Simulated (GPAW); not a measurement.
Al3BP4 (ordered alloy, started on the zincblende lattice) (P-43m), treated twice.

The structure was built from a prototype and need not be the compound's stable phase.

It takes space group P-43m (No. 215, cubic). Conventional cell: a = 5.280 Å, b = 5.280 Å, c = 5.280 Å, α = 90.00°, β = 90.00°, γ = 90.00°. B has 4 P at 2.07 Å nearest. Nearest to P lie 1 B at 2.07 Å and 3 Al at 2.37 Å. Al has 4 P at 2.37 Å nearest. Farther neighbours are not listed.

```xyz
8
Lattice="5.2802 0.0000 0.0000 0.0000 5.2802 0.0000 0.0000 0.0000 5.2802" Properties=species:S:1:pos:R:3 pbc="T T T"
B     0.0000    0.0000    0.0000
P     1.1936    1.1936    1.1936
Al    2.6401    2.6401    0.0000
P     4.0866    4.0866    1.1936
Al    2.6401    0.0000    2.6401
P     4.0866    1.1936    4.0866
Al    0.0000    2.6401    2.6401
P     1.1936    4.0866    4.0866
```

The structure was relaxed with PBE. The structure type comes from a generator and need not be one that this composition takes. The runs that relaxed it are not among those shown.

The first (GPAW, G0W0 on PBE, PAW, 2×2×2 mesh, 230 bands, screening to 78 eV, Godby-Needs plasmon pole) moved the gap on the mesh from 1.04 eV to 1.67 eV.

Question: What gap does the second give (GPAW, one-shot Hartree-Fock on PBE, PAW, 2×2×2 mesh, static)?

7.07 eV, that is +5.40 eV from the first. Without screening, exchange opens the gap far too much.

The 2×2×2 mesh is coarse for this cell, which bears on the long-range parts of exchange and screening.

Measured cost of this study's runs, whether or not they are used above (GPAW, Al3BP4, 8 atoms, cutoff 600 eV), all on 4 MPI ranks of Arm Neoverse V1, shared host:

| run | level | k-mesh | bands | screening cutoff | frequencies | wall time |
| --- | --- | --- | --- | --- | --- | --- |
| SCF | PBE | 4×4×4 | – | – | – | 11 s |
| states at fixed density | PBE | 2×2×2 | 505 | – | – | 2 min |
| G0W0 | PBE | 2×2×2 | 230 | 78 eV | plasmon pole | 26 s |
| hybrid levels | Hartree-Fock on PBE | 2×2×2 | – | – | – | 3.4 s |

Each time is that of one step. Some steps read the files of earlier runs, which need not all be listed here.

[Paths, hosts, dates, memory and timing lines, banners, echoed tables and standing remarks are left out of the program output.]

[Logs are printed without paths, hosts, clocks, repeated set-up lines and the standing remarks that a program may print on its own settings, such as how far it seeks lower states.]

[Runs of the session that timed out or met a known fault of the program may be left out.]

[Hosts, paths, dates, database ids (printed as entryN), source tags and the programs' standing remarks are cut or masked in the printed files.]
